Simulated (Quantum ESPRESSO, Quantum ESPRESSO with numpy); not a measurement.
# CeO2 (invented, started as CdI2): band edges, effective masses and transport, part 6 of 6

Wanted: the gap, valleys, effective masses and constant-relaxation-time transport of CeO2 (invented, started as CdI2).

Quantum ESPRESSO 7.5; DFT PBE, scalar-relativistic, plane waves, SSSP efficiency pseudopotentials.

So far. Step 4 (Ground state): At this level the gap is 2.30 eV on the k-mesh of the self-consistent run, which can miss the band edges. Step 6 (Bands along a path): The path shows an indirect gap of 2.30 eV (valence top between H and A, conduction bottom at A). The least direct gap is 2.45 eV. The relaxed cell has a = 3.621, c = 5.416 Å (conventional setting).

**9. Effective masses**

The curvature is taken from levels at small steps around each extremum, in 13 directions and at two step lengths.

File bands.in:

```
&control
  verbosity = 'high'
   calculation = 'bands'
   prefix = 'x'
   outdir = './tmp'
   pseudo_dir = './pseudo'
/
&system
  nbnd = 21
   ibrav = 0
   nat = 3
   ntyp = 2
   ecutwfc = 60.0
   ecutrho = 480.0
   occupations = 'fixed'
/
&electrons
  diago_full_acc = .true.
  diago_thr_init = 1.0d-9
   conv_thr = 1.0d-12
   mixing_beta = 0.7
   electron_maxstep = 100
/
ATOMIC_SPECIES
 Ce    140.1160  Ce.upf
 O      15.9990  O.upf
CELL_PARAMETERS angstrom
     3.621493131    0.000000000    0.000000000
    -1.810746566    3.136305051    0.000000000
     0.000000000    0.000000000    5.416138887
ATOMIC_POSITIONS crystal
 Ce     0.000000000   0.000000000   0.000000000
 O      0.333333333   0.666666667   0.167208150
 O      0.666666667   0.333333333   0.832791850
K_POINTS crystal
 159
   0.000000000  0.000000000 -0.500000000 1
   0.023055141 -0.011527571 -0.500000000 1
   0.000000000  0.019966338 -0.500000000 1
   0.000000000  0.000000000 -0.465519789 1
   0.016302447  0.005967110 -0.500000000 1
   0.016302447 -0.022269556 -0.500000000 1
   0.016302447 -0.008151223 -0.475618809 1
   0.016302447 -0.008151223 -0.524381191 1
      [... 151 more points cut here ...]
```

Run with:

```sh
$ OMP_NUM_THREADS=1 mpirun -n 4 pw.x -nk 4 -in bands.in > bands.out
```

The log of the run:

```text
[banner, memory and clock lines left out]
Program PWSCF v.7.5

     file Ce.upf: wavefunction(s)  6S 0P 5D 0D 4F 0F renormalized
     file O.upf: wavefunction(s)  2P renormalized

     Atomic positions and unit cell read from directory:
     ./tmp/x.save/

     Message from routine setup:
     using ibrav=0 with symmetry is DISCOURAGED, use correct ibrav instead

     G-vector sticks info

     bravais-lattice index     =            0
     lattice parameter (alat)  =       6.8436  a.u.
     unit-cell volume          =     415.1379 (a.u.)^3
     number of atoms/cell      =            3
     number of atomic types    =            2
     number of electrons       =        24.00
     number of Kohn-Sham states=           21
     kinetic-energy cutoff     =      60.0000  Ry
     charge density cutoff     =     480.0000  Ry
     Exchange-correlation= SLA  PW   PBX  PBC
                           (   1   4   3   4   0   0   0)

     celldm(1)=   6.843630  celldm(2)=   0.000000  celldm(3)=   0.000000
     celldm(4)=   0.000000  celldm(5)=   0.000000  celldm(6)=   0.000000

     crystal axes: (cart. coord. in units of alat)
               a(1) = (   1.000000   0.000000   0.000000 )
               a(2) = (  -0.500000   0.866025   0.000000 )
               a(3) = (   0.000000   0.000000   1.495554 )

     reciprocal axes: (cart. coord. in units 2 pi/alat)
               b(1) = (  1.000000  0.577350 -0.000000 )
               b(2) = (  0.000000  1.154701  0.000000 )
               b(3) = (  0.000000 -0.000000  0.668648 )

     PseudoPot. # 1 for Ce read from file:
     ./pseudo/Ce.upf
     Pseudo is Projector augmented-wave + core cor, Zval = 12.0
     Shape of augmentation charge: BESSEL
     Using radial grid of 1102 points,  8 beta functions with:
                l(1) =   0
                l(2) =   0
                l(3) =   1
                l(4) =   1
                l(5) =   2
                l(6) =   2
                l(7) =   3
                l(8) =   3
     Q(r) pseudized with 0 coefficients

     PseudoPot. # 2 for O  read from file:
     ./pseudo/O.upf
     Pseudo is Projector augmented-wave + core cor, Zval =  6.0
     Shape of augmentation charge: BESSEL
     Using radial grid of 1095 points,  4 beta functions with:
                l(1) =   0
                l(2) =   0
                l(3) =   1
                l(4) =   1
     Q(r) pseudized with 0 coefficients

     atomic species   valence    mass     pseudopotential
     Ce               12.00   140.11600     Ce( 1.00)
     O                 6.00    15.99900     O ( 1.00)

     12 Sym. Ops., with inversion, found

   Cartesian axes

     site n.     atom                  positions (alat units)
         1        Ce     tau(   1) = (   0.0000000   0.0000000   0.0000000  )
         2        O      tau(   2) = (  -0.0000000   0.5773503   0.2500688  )
         3        O      tau(   3) = (   0.5000000   0.2886751   1.2454853  )

   Crystallographic axes

     site n.     atom                  positions (cryst. coord.)
         1        Ce     tau(   1) = (  0.0000000  0.0000000  0.0000000  )
         2        O      tau(   2) = (  0.3333333  0.6666667  0.1672082  )
         3        O      tau(   3) = (  0.6666667  0.3333333  0.8327919  )

     number of k points=   159
                       cart. coord. in units 2pi/alat
        k(    1) = (   0.0000000   0.0000000  -0.3343242), wk =   0.0125786
        k(    2) = (   0.0230551  -0.0000000  -0.3343242), wk =   0.0125786
        k(    3) = (   0.0000000   0.0230551  -0.3343242), wk =   0.0125786
        k(    4) = (   0.0000000   0.0000000  -0.3112691), wk =   0.0125786
        k(    5) = (   0.0163024   0.0163024  -0.3343242), wk =   0.0125786
        k(    6) = (   0.0163024  -0.0163024  -0.3343242), wk =   0.0125786
        [...]

                       cryst. coord.
        k(    1) = (   0.0000000   0.0000000  -0.5000000), wk =   0.0125786
        k(    2) = (   0.0230551  -0.0115276  -0.5000000), wk =   0.0125786
        k(    3) = (   0.0000000   0.0199663  -0.5000000), wk =   0.0125786
        k(    4) = (   0.0000000   0.0000000  -0.4655198), wk =   0.0125786
        k(    5) = (   0.0163024   0.0059671  -0.5000000), wk =   0.0125786
        k(    6) = (   0.0163024  -0.0222696  -0.5000000), wk =   0.0125786
        [...]

     Dense  grid:    73685 G-vectors     FFT dimensions: (  48,  48,  72)

     Smooth grid:    26067 G-vectors     FFT dimensions: (  36,  36,  54)

     Dynamical RAM for                 wfc:       1.04 MB

     Dynamical RAM for     wfc (w. buffer):       1.04 MB

     Dynamical RAM for           str. fact:       2.25 MB

     Dynamical RAM for           local pot:       0.00 MB

     Dynamical RAM for          nlocal pot:       2.39 MB

     Dynamical RAM for                qrad:       8.44 MB

     Dynamical RAM for          rho,v,vnew:       7.17 MB

     Dynamical RAM for           G-vectors:       4.42 MB

     Dynamical RAM for          h,s,v(r/c):       0.08 MB

     Dynamical RAM for          <psi|beta>:       0.02 MB

     Dynamical RAM for                 psi:       2.09 MB

     Dynamical RAM for                hpsi:       2.09 MB

     Dynamical RAM for                spsi:       2.09 MB

     Dynamical RAM for      wfcinit/wfcrot:       2.10 MB

     Dynamical RAM for           addusdens:     157.41 MB

     The potential is recalculated from file :
     ./tmp/x.save/charge-density

     Starting wfcs are   40 randomized atomic wfcs
     Checking if some PAW data can be deallocated...
       PAW data deallocated on    2 nodes for type:  1
       PAW data deallocated on    2 nodes for type:  2

     Band Structure Calculation
     Davidson diagonalization with overlap

     Computing kpt #:     1  of    40 on this pool

     Computing kpt #:     2  of    40 on this pool

     Computing kpt #:     3  of    40 on this pool

     Computing kpt #:     4  of    40 on this pool

     Computing kpt #:     5  of    40 on this pool

     Computing kpt #:     6  of    40 on this pool

     Computing kpt #:     7  of    40 on this pool

     Computing kpt #:     8  of    40 on this pool

     Computing kpt #:     9  of    40 on this pool

     Computing kpt #:    10  of    40 on this pool

     Computing kpt #:    11  of    40 on this pool

     Computing kpt #:    12  of    40 on this pool

     Computing kpt #:    13  of    40 on this pool

     Computing kpt #:    14  of    40 on this pool

     Computing kpt #:    15  of    40 on this pool

     Computing kpt #:    16  of    40 on this pool

[...]
Computing kpt #:    33  of    40 on this pool

     Computing kpt #:    34  of    40 on this pool

     Computing kpt #:    35  of    40 on this pool

     Computing kpt #:    36  of    40 on this pool

     Computing kpt #:    37  of    40 on this pool

     Computing kpt #:    38  of    40 on this pool

     Computing kpt #:    39  of    40 on this pool

     Computing kpt #:    40  of    40 on this pool

     ethr =  1.00E-09,  avg # of iterations = 32.2

     End of band structure calculation

          k = 0.0000 0.0000-0.3343 (  3326 PWs)   bands (ev):

   -27.7505 -12.5379 -11.0354  -9.8589  -9.8589  -8.1200   1.5447   1.5447
     2.6646   3.4401   4.0583   4.0583   6.6758   6.8956   6.8956   7.2205
     7.7846   7.8814   7.8814  11.0787  11.0787

          k = 0.0231-0.0000-0.3343 (  3318 PWs)   bands (ev):

   -27.7496 -12.5353 -11.0712  -9.8607  -9.8235  -8.1264   1.5501   1.5529
     2.6654   3.4418   4.0564   4.0583   6.6765   6.8954   6.8962   7.2202
     7.7847   7.8755   7.8775  11.0791  11.0871

          k = 0.0000 0.0231-0.3343 (  3316 PWs)   bands (ev):

   -27.7496 -12.5353 -11.0712  -9.8607  -9.8235  -8.1264   1.5501   1.5530
     2.6653   3.4418   4.0565   4.0583   6.6765   6.8954   6.8962   7.2202
     7.7847   7.8755   7.8775  11.0791  11.0871

          k = 0.0000 0.0000-0.3113 (  3326 PWs)   bands (ev):

   -27.7505 -12.5377 -11.0356  -9.8589  -9.8589  -8.1200   1.5447   1.5447
     2.6590   3.4462   4.0585   4.0585   6.6762   6.8956   6.8956   7.2205
     7.7852   7.8814   7.8814  11.0795  11.0795

     [... levels at further points cut ...]
          k = 0.2423 0.3469-0.3609 (  3251 PWs)   bands (ev):

   -27.5438 -13.3954 -12.2404 -10.3916  -8.9095  -7.6771   2.5156   2.7892
     3.0047   3.6594   4.1355   4.3765   6.8266   6.8805   6.9613   7.0739
     7.1773   7.3986   7.7662  11.3520  11.3684

     XML data file, pseudopotentials, collected wavefunctions
```

Elapsed: 32 s, on 4 MPI ranks of Arm Neoverse V2, shared host; peak memory 0.23 GiB.

Numbers from this step:

| Item | Value |
| --- | --- |
| gap | 2.297 eV |
| least direct gap at the extrema | 2.451 eV |

Principal masses from central differences at 0.008 and 0.03 1/Å; none where several bands meet, where no mass tensor could be fitted or where the gap at the point is too small for a parabola; 0.04 and 0.08 1/Å away from Γ, extrapolated to zero step, since the plane-wave count jumps with k. Band extrema:

```csv
band,point,k1,k2,k3,valleys in the zone,degeneracy,E - E_VBM (eV),direct gap there (eV),m1 (m_e),m2 (m_e),m3 (m_e),DOS mass of one valley (m_e),conductivity mass (m_e),non-parabolicity (1/eV)
conduction,A,0,0,0.5,1,1,2.297,2.618,9.48,9.51,18.1,11.8,11.3,-
conduction,M,0,-0.5,0,3,1,2.435,2.566,-,-,-,-,-,-
valence,"(0.22,0.22,-0.5)",0.2157,0.2157,0.5,6,1,0,2.451,1.33,9.74,22.5,6.62,3.33,-
```

Cartesian directions of the cell. Directional masses, by row:

```csv
band,point,branch from the edge,offset from the edge (eV),m along 100 (m_e),m along 010 (m_e),m along 001 (m_e),m along 110 (m_e),m along 101 (m_e),m along 011 (m_e),m along 111 (m_e)
conduction,A,1,0,9.43,9.46,18.2,9.57,12.4,12.5,11.2
conduction,M,1,0,3.28,9.74,-,4.9,6.35,16.5,7.08
conduction,M,2,0.0219,13.8,4.95,-,7.25,25.8,9.63,10.6
valence,"(0.22,0.22,-0.5)",1,0,4.49,1.73,10.1,1.42,5.76,3.01,1.97
```

The refined gap is 2.297 eV, within a few meV of the value on the ground-state mesh. Spin–orbit coupling is left out, and with these heavy atoms it can move the edges and change the masses.

**10. Transport from the interpolated bands**

The bands are interpolated by star functions and summed on a fine mesh. With rigid bands and one relaxation time τ, the Seebeck coefficient is free of τ and the conductivities scale with it.

This step: DFT PBE, scalar-relativistic, plane waves, SSSP efficiency pseudopotentials (Quantum ESPRESSO with numpy post-processing).

Numbers from this step:

| Property | Result |
| --- | --- |
| hole density-of-states mass at 300 K | 20.3 m_e, all valleys |
| electron density-of-states mass at 300 K | 13.8 m_e, all valleys; rough where light |
| gap used | 2.297 eV |

Rigid bands, constant relaxation time; rows that the mesh does not resolve are left out; y agrees with x. Transport, by row, the first 40 of 48 rows:

```csv
T (K),"doping (cm^-3, + holes)",mu - E_VBM (eV),S x (uV/K),S z (uV/K),sigma/tau x (1/(Ω m s)),sigma/tau z (1/(Ω m s)),kappa_e/tau x (W/(m K s)),kappa_e/tau z (W/(m K s)),S² sigma/tau x (W/(m K² s)),S² sigma/tau z (W/(m K² s)),"R_H, B along z (cm³/C)",Lorenz number (1e-8 V²/K²),conductivity mass (m_e),minority/majority carriers,mean S with tau ~ 1/DOS (uV/K)
300,-1.00e21,2.297,-223.2,-147.9,2.22e18,3.44e17,9.77e12,7.73e11,1.11e11,7.53e9,-0.0067,1.42,17.7,5.90e-39,-176
300,-3.00e20,2.262,-324.1,-251,6.87e17,1.22e17,2.94e12,2.46e11,7.22e10,7.67e9,-0.0222,1.36,16.9,7.80e-38,-274.4
300,-1.00e20,2.232,-417.9,-345.6,2.31e17,4.26e16,9.80e11,8.32e10,4.04e10,5.09e9,-0.0664,1.35,16.7,7.30e-37,-367.3
300,-3.00e19,2.2,-521.4,-449.3,6.96e16,1.30e16,2.94e11,2.51e10,1.89e10,2.62e9,-0.221,1.34,16.7,8.30e-36,-470.4
300,-1.00e19,2.172,-616,-544,2.32e16,4.35e15,9.80e10,8.38e9,8.81e9,1.29e9,-0.663,1.34,16.6,7.50e-35,-564.9
300,-3.00e18,2.141,-719.7,-647.7,6.96e15,1.31e15,2.94e10,2.52e9,3.61e9,5.49e8,-2.21,1.34,16.6,8.30e-34,-668.6
300,-1.00e18,2.112,-814.3,-742.4,2.32e15,4.36e14,9.80e9,8.39e8,1.54e9,2.40e8,-6.63,1.34,16.6,7.50e-33,-763.2
300,-1.00e17,2.053,-1013,-940.8,2.32e14,4.36e13,9.80e8,83900000,2.38e8,38600000,-66.3,1.34,16.6,7.50e-31,-961.7
300,1.00e17,0.2595,1058,1022,1.06e15,1.84e14,4.23e9,4.81e8,1.19e9,1.92e8,15.4,1.29,3.66,7.50e-31,1032
300,1.00e18,0.2,859.9,823.4,1.06e16,1.84e15,4.23e10,4.81e9,7.86e9,1.25e9,1.54,1.29,3.66,7.50e-33,834
300,3.00e18,0.1716,765.3,728.8,3.19e16,5.53e15,1.27e11,1.44e10,1.87e10,2.94e9,0.515,1.29,3.66,8.40e-34,739.3
300,1.00e19,0.1404,661.5,625,1.06e17,1.84e16,4.23e11,4.81e10,4.65e10,7.19e9,0.154,1.29,3.66,7.50e-35,635.6
300,3.00e19,0.112,566.9,530.3,3.19e17,5.52e16,1.27e12,1.44e11,1.02e11,1.55e10,0.0514,1.29,3.66,8.30e-36,541.1
300,1.00e20,0.0805,463.2,426.5,1.06e18,1.83e17,4.23e12,4.80e11,2.28e11,3.33e10,0.0154,1.29,3.66,7.40e-37,437.7
300,3.00e20,0.0513,368.7,331.7,3.18e18,5.44e17,1.27e13,1.44e12,4.32e11,5.98e10,0.00511,1.3,3.67,8.00e-38,344.1
300,1.00e21,0.0173,265.7,227.4,1.05e19,1.74e18,4.26e13,4.75e12,7.42e11,9.01e10,0.0015,1.32,3.71,6.40e-39,243.8
600,-1.00e21,2.218,-327.3,-234.3,1.34e18,1.23e17,1.40e13,4.64e11,1.44e11,6.74e9,-0.00891,1.69,30.1,1.40e-18,-261.8
600,-3.00e20,2.154,-428.7,-337.2,4.13e17,3.98e16,4.22e12,1.42e11,7.59e10,4.53e9,-0.0294,1.65,29.3,1.60e-17,-364
600,-1.00e20,2.096,-522.8,-431.7,1.39e17,1.36e16,1.41e12,4.74e10,3.79e10,2.53e9,-0.0881,1.64,29.1,1.40e-16,-458.2
600,-3.00e19,2.034,-626.3,-535.4,4.17e16,4.11e15,4.23e11,1.43e10,1.64e10,1.18e9,-0.293,1.64,29,1.60e-15,-561.8
600,-1.00e19,1.977,-720.9,-630,1.39e16,1.37e15,1.41e11,4.76e9,7.23e9,5.45e8,-0.88,1.64,29,1.40e-14,-656.5
600,-3.00e18,1.915,-824.6,-733.8,4.18e15,4.12e14,4.23e10,1.43e9,2.84e9,2.22e8,-2.93,1.64,28.9,1.60e-13,-760.2
600,-1.00e18,1.858,-919.3,-828.5,1.39e15,1.38e14,1.41e10,4.76e8,1.18e9,94300000,-8.8,1.64,28.9,1.40e-12,-854.9
600,-1.00e17,1.739,-1118,-1027,1.39e14,1.38e13,1.41e9,47600000,1.74e8,14500000,-88,1.64,28.9,1.40e-10,-
600,1.00e17,0.5667,1106,1071,8.85e14,1.13e14,5.33e9,6.23e8,1.08e9,1.29e8,13,0.998,4.49,1.40e-10,-
600,1.00e18,0.4476,907.8,872.5,8.85e15,1.13e15,5.33e10,6.23e9,7.29e9,8.57e8,1.3,0.998,4.49,1.40e-12,896.6
600,3.00e18,0.3908,813.1,777.8,2.66e16,3.38e15,1.60e11,1.87e10,1.76e10,2.04e9,0.434,0.998,4.49,1.60e-13,801.9
600,1.00e19,0.3285,709.4,674,8.85e16,1.13e16,5.33e11,6.23e10,4.45e10,5.12e9,0.13,0.998,4.49,1.40e-14,698.2
600,3.00e19,0.2717,614.7,579.4,2.65e17,3.38e16,1.60e12,1.87e11,1.00e11,1.13e10,0.0433,0.999,4.49,1.60e-15,603.5
600,1.00e20,0.2092,510.9,475.6,8.84e17,1.12e17,5.33e12,6.24e11,2.31e11,2.54e10,0.013,1,4.5,1.40e-16,499.8
600,3.00e20,0.1516,416.1,380.8,2.64e18,3.34e17,1.60e13,1.88e12,4.58e11,4.84e10,0.00431,1.01,4.51,1.60e-17,405.2
600,1.00e21,0.0869,312,276.7,8.72e18,1.08e18,5.36e13,6.32e12,8.49e11,8.25e10,0.00127,1.02,4.56,1.30e-18,301.7
900,-1.00e21,2.113,-401,-296.7,9.91e17,5.91e16,1.57e13,3.90e11,1.59e11,5.20e9,-0.0104,1.73,41.4,1.40e-11,-345.4
900,-3.00e20,2.018,-503.4,-399.7,3.01e17,1.85e16,4.73e12,1.18e11,7.62e10,2.96e9,-0.0345,1.72,40.9,1.60e-10,-447.2
900,-1.00e20,1.933,-597.7,-494.1,1.01e17,6.24e15,1.58e12,3.93e10,3.59e10,1.52e9,-0.104,1.71,40.8,1.40e-9,-541.4
900,-3.00e19,1.839,-701.3,-597.8,3.02e16,1.88e15,4.74e11,1.18e10,1.49e10,6.72e8,-0.345,1.71,40.7,1.60e-8,-644.9
900,-1.00e19,1.754,-795.9,-692.5,1.01e16,6.28e14,1.58e11,3.94e9,6.38e9,3.01e8,-1.03,1.71,40.7,1.40e-7,-739.5
900,-3.00e18,1.661,-899.6,-796.1,3.02e15,1.88e14,4.77e10,1.21e9,2.45e9,1.19e8,-3.45,1.72,40.7,1.60e-6,-843.2
900,-1.00e18,1.575,-994,-890.3,1.01e15,6.28e13,1.66e10,4.75e8,9.96e8,49800000,-10.3,1.8,40.7,1.40e-5,-937.6
900,-1.00e17,1.397,-1163,-1038,1.02e14,6.41e12,9.43e9,8.36e8,1.38e8,6910000,-100,10.4,40.2,0.0014,-
```

Mean of the diagonal. Seebeck coefficient against p-type doping:

```csv
p-type doping (cm^-3),300 K (μV/K),600 K (μV/K),900 K (μV/K)
1.0e17,1046,1094,1127
1.0e18,848,896,929
3.0e18,753,801,834
1.0e19,649,698,730
3.0e19,555,603,636
1.0e20,451,499,532
3.0e20,356,404,437
1.0e21,253,300,334
```

The density of states has structure finer than the step of the table below, so its rows give means over 0.2 eV, whole bins alone (the curve runs from -1.5 to 3.78 eV). Peaks (eV: height): -0.30: 12.0, 2.46: 39.4, 2.50: 44.2, 2.54: 34.0, 2.74: 24.5, 3.22: 10.9, 3.40: 38.3.

Density of states against energy, zero at the valence-band maximum; means over each step:

```csv
energy (eV),density of states (states/eV/cell)
-1.4,2.25
-1.2,2.03
-1.0,2.25
-0.8,4.80
-0.6,6.15
-0.4,8.71
-0.2,9.63
0.0,3.80
0.2,0
0.4,0
0.6,0
0.8,0
1.0,0
1.2,0
1.4,0
1.6,0
1.8,0
2.0,0
2.2,0.0405
2.4,14.8
2.6,22.1
2.8,10.5
3.0,4.70
3.2,6.23
3.4,11.6
3.6,0.0411
```

Settings: bands on 18×18×10 points, 1869 star functions (5 a point), sums on 96×96×55; no shift of the gap.

The thermal density-of-states mass of electrons, 14 mₑ, differs from 12 mₑ from the curvature and the valley count: higher valleys or non-parabolic bands add states within kT.

**11. Results**

| Quantity | Value |
| --- | --- |
| gap | 2.297 eV, indirect |
| valence-band maximum | k = (0.22, 0.22, -0.5) |
| conduction-band minimum | A |
| electron masses (mₑ) | 9.48, 9.51, 18.1 |
| hole masses (mₑ) | 1.33, 9.74, 22.5 |
| hole valleys | 6 |
| Seebeck coefficient at 300 K, n-type 1e19 cm⁻³ (x, y, z) | -616, -616, -544 µV/K |
| Seebeck coefficient at 300 K, p-type 1e19 cm⁻³ (x, y, z) | 662, 662, 625 µV/K |

CeO2 (invented, started as CdI2) has an indirect gap of 2.30 eV at this level, from k = (0.22, 0.22, -0.5) to A, with conductivity masses of 11 mₑ (from the curvature) for electrons and 3.3 mₑ for holes. The thermal electron mass at 300 K is 17 mₑ, far from the curvature value, so the band is not a simple parabola over kT or further valleys take part. The conduction valley is anisotropic: its heaviest mass is 1.9 times its lightest. A second conduction valley lies only 0.138 eV higher and fills at high doping or temperature. At 1e20 cm⁻³ and 300 K the power factor over τ is larger for holes, by a factor of 5.7; equal relaxation times are assumed, which favours heavy bands. Between 1e17 and 1e18 cm⁻³ the Seebeck coefficient of holes falls by 199 µV/K, the (k/e) ln 10 = 198 µV/K a decade of a non-degenerate gas. At 300 K and 1e18 cm⁻³ the holes give a Lorenz number of 1.29e-8 V²/K², against 1.86e-8 for one parabolic band: bands that are flat along one direction or narrow against kT pull it down (1.49e-8 in two dimensions). At 300 K and 1e18 cm⁻³ the electrons give a Lorenz number of 1.34e-8 V²/K², against 1.86e-8 for one parabolic band: bands that are flat along one direction or narrow against kT pull it down (1.49e-8 in two dimensions). Semilocal functionals usually give gaps that are too small, and light masses that are too light along with them. Spin–orbit coupling is left out, which can shift and split bands of the heavier elements. The run has no spin, although the cell holds d or f elements that can carry moments. The structure was built on a prototype and is not known to exist; its stability against other structures was not tested. A valley off the symmetry points is so flat that its masses mean little at room temperature.

[Launcher and loader lines and one remark on files are left out of these logs.]

[Logs are printed without paths, hosts, clocks, repeated set-up lines and the standing remarks that a program may print on its own settings, such as how far it seeks lower states.]

[Hosts, paths, dates, database ids (printed as entryN), source tags and the programs' standing remarks are cut or masked in the printed files.]
